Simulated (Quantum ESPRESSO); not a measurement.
# 1T-CdI2, 1 layer: a series in biaxial strain, part 5 of 7

What law, if any, do the results for 1T-CdI2, 1 layer follow against biaxial strain?

Quantum ESPRESSO 7.5; plane-wave DFT, PBE, GBRV ultrasoft pseudopotentials.

So far. Step 3 (Relaxing the ions, -4 %): The relaxation lowers the energy by 10 meV an atom. Step 6 (Band structure, -4 %): Along this path the valence top lies at Γ and the conduction bottom at M.

## 7. Relaxation with pw.x, -3 %

m1.relax.in reads:

```
&control
  prefix = 'm1.relax'
  outdir = './out'
  pseudo_dir = './pseudo'
  nstep = 40
  forc_conv_thr = 0.0003
  calculation = 'relax'
  tstress = .true.
/
&system
  ibrav = 0
  nat = 3
  ntyp = 2
  ecutwfc = 50
  ecutrho = 250
  occupations = 'smearing'
  smearing = 'fd'
  degauss = 0.002
/
&electrons
  conv_thr = 1e-09
  mixing_beta = 0.4
  electron_maxstep = 120
  mixing_mode = 'plain'
/
&ions
/
ATOMIC_SPECIES
  I   126.9045  i_pbe_v1.uspp.F.UPF
  Cd  112.4140  cd_pbe_v1.uspp.F.UPF
CELL_PARAMETERS angstrom
  4.18604815999000 0.00000000000000 0.00000000000000
  -2.09302408048000 3.62522404860000 0.00000000000000
  0.00000000000000 0.00000000000000 17.42293265800000
ATOMIC_POSITIONS crystal
  I   0.666666666700 0.333333333300 0.400783092900
  Cd  0.000000000000 0.000000000000 0.500000000000
  I   0.333333333300 0.666666666700 0.599216907100
K_POINTS automatic
  12 12 1 0 0 0
```

The run is started by

```console
> OMP_NUM_THREADS=1 mpirun -n 4 pw.x -nk 4 -in m1.relax.in > m1.relax.out
```

What it wrote:

```text
[banner, memory and clock lines left out]
Program PWSCF v.7.5 starts
[...]
Message from routine setup:
[...]
number of electrons       =        26.00
     number of Kohn-Sham states=           17
     kinetic-energy cutoff     =      50.0000  Ry
     charge density cutoff     =     250.0000  Ry
[...]
number of k points=    19  Fermi-Dirac smearing, width (Ry)=  0.0020
[...]
Dense  grid:   119013 G-vectors     FFT dimensions: (  40,  40, 180)
[...]
negative rho (up, down):  2.257E-02 0.000E+00
     Starting wfcs are   17 randomized atomic wfcs
[...]
negative rho (up, down):  2.237E-02 0.000E+00
[...]
estimated scf accuracy    <       0.02737298 Ry
[...]
negative rho (up, down):  2.247E-02 0.000E+00
[...]
estimated scf accuracy    <       0.00344843 Ry
[...]
negative rho (up, down):  2.269E-02 0.000E+00
[...]
estimated scf accuracy    <       0.00088002 Ry
[...]
negative rho (up, down):  2.267E-02 0.000E+00
[...]
estimated scf accuracy    <       0.00004327 Ry
[...]
negative rho (up, down):  2.269E-02 0.000E+00
[...]
estimated scf accuracy    <       0.00000771 Ry
[...]
negative rho (up, down):  2.268E-02 0.000E+00
[...]
estimated scf accuracy    <       0.00000886 Ry
[...]
negative rho (up, down):  2.269E-02 0.000E+00
[...]
estimated scf accuracy    <       0.00000008 Ry
[...]
negative rho (up, down):  2.269E-02 0.000E+00
[...]
estimated scf accuracy    <       0.00000018 Ry
[...]
negative rho (up, down):  2.269E-02 0.000E+00
[...]
estimated scf accuracy    <          2.3E-09 Ry
[...]
negative rho (up, down):  2.269E-02 0.000E+00
[...]
estimated scf accuracy    <          1.4E-09 Ry
[...]
negative rho (up, down):  2.269E-02 0.000E+00
[...]
the Fermi energy is    -0.4946 ev
!    total energy              =    -246.15176403 Ry
     estimated scf accuracy    <          1.4E-10 Ry
     smearing contrib. (-TS)   =      -0.00000000 Ry
     internal energy E=F+TS    =    -246.15176403 Ry
[...]
one-electron contribution =    -483.78136500 Ry
     hartree contribution      =     252.64478660 Ry
     xc contribution           =    -136.24666035 Ry
     ewald contribution        =     121.23147472 Ry
     convergence has been achieved in  11 iterations
     negative rho (up, down):  2.269E-02 0.000E+00
[...]
Total force =     0.015866     Total SCF correction =     0.000006
[...]
negative rho (up, down):  2.269E-02 0.000E+00
[...]
negative rho (up, down):  2.269E-02 0.000E+00
[...]
negative rho (up, down):  2.269E-02 0.000E+00
[...]
estimated scf accuracy    <       0.00000201 Ry
[...]
negative rho (up, down):  2.269E-02 0.000E+00
[...]
estimated scf accuracy    <       0.00000042 Ry
[...]
negative rho (up, down):  2.269E-02 0.000E+00
[...]
estimated scf accuracy    <       0.00000011 Ry
[...]
negative rho (up, down):  2.269E-02 0.000E+00
[...]
estimated scf accuracy    <          4.8E-09 Ry
[...]
negative rho (up, down):  2.269E-02 0.000E+00
[...]
the Fermi energy is    -0.5023 ev
!    total energy              =    -246.15200182 Ry
     estimated scf accuracy    <          7.0E-10 Ry
     smearing contrib. (-TS)   =      -0.00000000 Ry
     internal energy E=F+TS    =    -246.15200182 Ry
[...]
one-electron contribution =    -482.89700463 Ry
     hartree contribution      =     252.20376228 Ry
     xc contribution           =    -136.24286669 Ry
     ewald contribution        =     120.78410721 Ry
     convergence has been achieved in   5 iterations
     negative rho (up, down):  2.269E-02 0.000E+00
[...]
Total force =     0.014107     Total SCF correction =     0.000049
[...]
negative rho (up, down):  2.269E-02 0.000E+00
[...]
WARNING: bfgs curvature condition failed, Theta= 0.900
[...]
negative rho (up, down):  2.269E-02 0.000E+00
[...]
negative rho (up, down):  2.268E-02 0.000E+00
[...]
estimated scf accuracy    <       0.00000258 Ry
[...]
negative rho (up, down):  2.268E-02 0.000E+00
[...]
estimated scf accuracy    <       0.00000053 Ry
[...]
negative rho (up, down):  2.268E-02 0.000E+00
[...]
estimated scf accuracy    <       0.00000014 Ry
[...]
negative rho (up, down):  2.268E-02 0.000E+00
[...]
estimated scf accuracy    <          5.9E-09 Ry
[...]
negative rho (up, down):  2.268E-02 0.000E+00
[...]
estimated scf accuracy    <          8.6E-10 Ry
[...]
negative rho (up, down):  2.268E-02 0.000E+00
[...]
estimated scf accuracy    <          1.4E-10 Ry
[...]
negative rho (up, down):  2.268E-02 0.000E+00
[...]
the Fermi energy is    -0.5109 ev
!    total energy              =    -246.15223140 Ry
     estimated scf accuracy    <          1.3E-11 Ry
     smearing contrib. (-TS)   =      -0.00000000 Ry
     internal energy E=F+TS    =    -246.15223140 Ry
[...]
one-electron contribution =    -481.92369571 Ry
     hartree contribution      =     251.71803211 Ry
     xc contribution           =    -136.23870497 Ry
     ewald contribution        =     120.29213716 Ry
     convergence has been achieved in   7 iterations
     negative rho (up, down):  2.268E-02 0.000E+00
[...]
Total force =     0.012201     Total SCF correction =     0.000007
[...]
negative rho (up, down):  2.268E-02 0.000E+00
[...]
negative rho (up, down):  2.269E-02 0.000E+00
[...]
negative rho (up, down):  2.268E-02 0.000E+00
[...]
estimated scf accuracy    <       0.00000568 Ry
[...]
negative rho (up, down):  2.268E-02 0.000E+00
[...]
estimated scf accuracy    <       0.00000119 Ry
[...]
negative rho (up, down):  2.268E-02 0.000E+00
[...]
estimated scf accuracy    <       0.00000032 Ry
[...]
negative rho (up, down):  2.267E-02 0.000E+00
[...]
estimated scf accuracy    <       0.00000001 Ry
[...]
negative rho (up, down):  2.267E-02 0.000E+00
[...]
estimated scf accuracy    <          2.0E-09 Ry
[...]
negative rho (up, down):  2.267E-02 0.000E+00
[...]
estimated scf accuracy    <          3.1E-10 Ry
[...]
negative rho (up, down):  2.267E-02 0.000E+00
[...]
the Fermi energy is    -0.5237 ev
!    total energy              =    -246.15251379 Ry
     estimated scf accuracy    <          2.1E-11 Ry
     smearing contrib. (-TS)   =      -0.00000000 Ry
     internal energy E=F+TS    =    -246.15251379 Ry
[...]
one-electron contribution =    -480.46438859 Ry
     hartree contribution      =     250.98995101 Ry
     xc contribution           =    -136.23253539 Ry
     ewald contribution        =     119.55445918 Ry
     convergence has been achieved in   7 iterations
     negative rho (up, down):  2.267E-02 0.000E+00
[...]
Total force =     0.009387     Total SCF correction =     0.000008
[...]
negative rho (up, down):  2.267E-02 0.000E+00
[...]
negative rho (up, down):  2.268E-02 0.000E+00
[...]
negative rho (up, down):  2.267E-02 0.000E+00
[...]
estimated scf accuracy    <       0.00001308 Ry
[...]
negative rho (up, down):  2.267E-02 0.000E+00
[...]
estimated scf accuracy    <       0.00000270 Ry
[...]
negative rho (up, down):  2.267E-02 0.000E+00
[...]
estimated scf accuracy    <       0.00000072 Ry
[...]
negative rho (up, down):  2.267E-02 0.000E+00
[...]
estimated scf accuracy    <       0.00000003 Ry
[...]
negative rho (up, down):  2.267E-02 0.000E+00
[...]
estimated scf accuracy    <          3.7E-09 Ry
[...]
negative rho (up, down):  2.267E-02 0.000E+00
[...]
estimated scf accuracy    <          1.1E-09 Ry
[...]
negative rho (up, down):  2.267E-02 0.000E+00
[...]
estimated scf accuracy    <          6.4E-11 Ry
[...]
negative rho (up, down):  2.267E-02 0.000E+00
[...]
the Fermi energy is    -0.5431 ev
!    total energy              =    -246.15280114 Ry
     estimated scf accuracy    <          1.4E-12 Ry
     smearing contrib. (-TS)   =      -0.00000000 Ry
     internal energy E=F+TS    =    -246.15280114 Ry
[...]
one-electron contribution =    -478.27595053 Ry
     hartree contribution      =     249.89793752 Ry
     xc contribution           =    -136.22339540 Ry
     ewald contribution        =     118.44860728 Ry
     convergence has been achieved in   8 iterations
     negative rho (up, down):  2.267E-02 0.000E+00
[...]
Total force =     0.005264     Total SCF correction =     0.000000
[...]
negative rho (up, down):  2.267E-02 0.000E+00
[...]
negative rho (up, down):  2.268E-02 0.000E+00
[...]
negative rho (up, down):  2.267E-02 0.000E+00
[...]
estimated scf accuracy    <       0.00002261 Ry
[...]
negative rho (up, down):  2.266E-02 0.000E+00
[...]
estimated scf accuracy    <       0.00000473 Ry
[...]
negative rho (up, down):  2.266E-02 0.000E+00
[...]
estimated scf accuracy    <       0.00000122 Ry
[...]
negative rho (up, down):  2.265E-02 0.000E+00
[...]
estimated scf accuracy    <       0.00000005 Ry
[...]
negative rho (up, down):  2.265E-02 0.000E+00
[...]
estimated scf accuracy    <          6.3E-09 Ry
[...]
negative rho (up, down):  2.265E-02 0.000E+00
[...]
estimated scf accuracy    <          1.2E-09 Ry
[...]
negative rho (up, down):  2.265E-02 0.000E+00
[...]
estimated scf accuracy    <          1.3E-10 Ry
[...]
negative rho (up, down):  2.265E-02 0.000E+00
[...]
the Fermi energy is    -0.5680 ev
!    total energy              =    -246.15293698 Ry
     estimated scf accuracy    <          9.6E-12 Ry
     smearing contrib. (-TS)   =      -0.00000000 Ry
     internal energy E=F+TS    =    -246.15293698 Ry
[...]
one-electron contribution =    -475.48243542 Ry
     hartree contribution      =     248.50360862 Ry
     xc contribution           =    -136.21191435 Ry
     ewald contribution        =     117.03780417 Ry
     convergence has been achieved in   8 iterations
     negative rho (up, down):  2.265E-02 0.000E+00
[...]
Total force =     0.000178     Total SCF correction =     0.000004
[...]
negative rho (up, down):  2.265E-02 0.000E+00
[...]
negative rho (up, down):  2.265E-02 0.000E+00
[...]
negative rho (up, down):  2.265E-02 0.000E+00
[...]
estimated scf accuracy    <       0.00000003 Ry
[...]
negative rho (up, down):  2.265E-02 0.000E+00
[...]
estimated scf accuracy    <          5.9E-09 Ry
[...]
negative rho (up, down):  2.265E-02 0.000E+00
[...]
estimated scf accuracy    <          1.5E-09 Ry
[...]
negative rho (up, down):  2.265E-02 0.000E+00
[...]
estimated scf accuracy    <          6.3E-11 Ry
[...]
negative rho (up, down):  2.265E-02 0.000E+00
[...]
the Fermi energy is    -0.5689 ev
!    total energy              =    -246.15293714 Ry
     estimated scf accuracy    <          1.0E-11 Ry
     smearing contrib. (-TS)   =      -0.00000000 Ry
     internal energy E=F+TS    =    -246.15293714 Ry
[...]
one-electron contribution =    -475.38502306 Ry
     hartree contribution      =     248.45501112 Ry
     xc contribution           =    -136.21151971 Ry
     ewald contribution        =     116.98859452 Ry
     convergence has been achieved in   5 iterations
     negative rho (up, down):  2.265E-02 0.000E+00
[...]
Total force =     0.000002     Total SCF correction =     0.000006
[...]
negative rho (up, down):  2.265E-02 0.000E+00
[...]
```

The job ended after 2.4 min (4 MPI ranks of Arm Neoverse V1, shared host; peak memory 0.8 GiB).

The steps of the relaxation:

| step | energy less that of the first step (eV) | largest force (eV/Å) |
| --- | --- | --- |
| 1 | 0.0000 | 0.2884 |
| 2 | -0.0032 | 0.2565 |
| 3 | -0.0064 | 0.2218 |
| 4 | -0.0102 | 0.1707 |
| 5 | -0.0141 | 0.0957 |
| 6 | -0.0160 | 0.0032 |
| 7 | -0.0160 | 0.0000 |

The atoms that moved most (Å):

| atom | dx | dy | dz | length |
| --- | --- | --- | --- | --- |
| I1 | 0.000 | 0.000 | -0.056 | 0.056 |
| I3 | 0.000 | 0.000 | 0.056 | 0.056 |

Final coordinates:

```xyz
3
Lattice="4.1860 0.0000 0.0000 -2.0930 3.6252 0.0000 0.0000 0.0000 17.4229" Properties=species:S:1:pos:R:3
I     2.0930    1.2084    6.9264
Cd    0.0000    0.0000    8.7115
I     0.0000    2.4168   10.4965
```

The relaxation lowers the energy by 5 meV an atom.

This step gave:

* free energy: -3349.0813 eV
* Fermi energy: -0.5689 eV

## 8. Ground state, -3 %

m1.scf.in reads:

```
&control
  prefix = 'm1.scf'
  outdir = './out'
  pseudo_dir = './pseudo'
  calculation = 'scf'
  tprnfor = .true.
/
&system
  ibrav = 0
  nat = 3
  ntyp = 2
  ecutwfc = 40
  ecutrho = 200
  occupations = 'smearing'
  smearing = 'fd'
  degauss = 0.002
  nbnd = 17
/
&electrons
  conv_thr = 1e-09
  mixing_beta = 0.4
  electron_maxstep = 120
  mixing_mode = 'plain'
/
ATOMIC_SPECIES
  I   126.9045  i_pbe_v1.uspp.F.UPF
  Cd  112.4140  cd_pbe_v1.uspp.F.UPF
CELL_PARAMETERS angstrom
  4.18604815999000 0.00000000000000 0.00000000000000
  -2.09302408048000 3.62522404860000 0.00000000000000
  0.00000000000000 0.00000000000000 17.42293265800000
ATOMIC_POSITIONS crystal
  I   0.666666666700 0.333333333300 0.397547579400
  Cd  0.000000000000 0.000000000000 0.500000000000
  I   0.333333333300 0.666666666700 0.602452420600
K_POINTS automatic
  12 12 1 0 0 0
```

The run is started by

```console
> OMP_NUM_THREADS=1 mpirun -n 4 pw.x -nk 4 -in m1.scf.in > m1.scf.out
```

What it wrote:

```text
[banner, memory and clock lines left out]
Program PWSCF v.7.5 starts
[...]
Message from routine setup:
[...]
number of electrons       =        26.00
     number of Kohn-Sham states=           17
     kinetic-energy cutoff     =      40.0000  Ry
     charge density cutoff     =     200.0000  Ry
[...]
number of k points=    19  Fermi-Dirac smearing, width (Ry)=  0.0020
[...]
Dense  grid:    85271 G-vectors     FFT dimensions: (  36,  36, 150)
[...]
negative rho (up, down):  2.262E-02 0.000E+00
     Starting wfcs are   17 randomized atomic wfcs
[...]
negative rho (up, down):  2.236E-02 0.000E+00
[...]
estimated scf accuracy    <       0.02855243 Ry
[...]
negative rho (up, down):  2.238E-02 0.000E+00
[...]
estimated scf accuracy    <       0.00365372 Ry
[...]
negative rho (up, down):  2.249E-02 0.000E+00
[...]
estimated scf accuracy    <       0.00096173 Ry
[...]
negative rho (up, down):  2.250E-02 0.000E+00
[...]
estimated scf accuracy    <       0.00008346 Ry
[...]
negative rho (up, down):  2.251E-02 0.000E+00
[...]
estimated scf accuracy    <       0.00000666 Ry
[...]
negative rho (up, down):  2.251E-02 0.000E+00
[...]
estimated scf accuracy    <       0.00000460 Ry
[...]
negative rho (up, down):  2.251E-02 0.000E+00
[...]
estimated scf accuracy    <       0.00000008 Ry
[...]
negative rho (up, down):  2.251E-02 0.000E+00
[...]
estimated scf accuracy    <       0.00000008 Ry
[...]
negative rho (up, down):  2.251E-02 0.000E+00
[...]
estimated scf accuracy    <          6.1E-09 Ry
[...]
negative rho (up, down):  2.251E-02 0.000E+00
[...]
the Fermi energy is    -0.5700 ev
!    total energy              =    -246.15206389 Ry
     estimated scf accuracy    <          7.7E-10 Ry
     smearing contrib. (-TS)   =      -0.00000000 Ry
     internal energy E=F+TS    =    -246.15206389 Ry
[...]
one-electron contribution =    -475.38325035 Ry
     hartree contribution      =     248.45397155 Ry
     xc contribution           =    -136.21137960 Ry
     ewald contribution        =     116.98859451 Ry
     convergence has been achieved in  10 iterations
     negative rho (up, down):  2.251E-02 0.000E+00
[...]
Total force =     0.000009     Total SCF correction =     0.000050
[...]
```

The job ended after 17 s (4 MPI ranks; peak memory 0.49 GiB; 70 s of CPU time).

This step gave:

```
free energy                          : -3349.0694 eV
Fermi energy                         : -0.57 eV
valence top, on the run's zero       : -1.982 eV
conduction bottom, on the run's zero : 0.3155 eV
gap by band count                    : 2.297 eV
```

[end of part 5 of 7]

[Logs are printed without paths, hosts, clocks, repeated set-up lines and the standing remarks that a program may print on its own settings, such as how far it seeks lower states.]

[Hosts, paths, dates, database ids (printed as entryN), source tags and the programs' standing remarks are cut or masked in the printed files.]

[Maps of the electrostatic potential energy from the unnamed code leave out the sawtooth potential of an applied field or a dipole correction, so their vacuum need not be flat; planar profiles and work functions include it.]
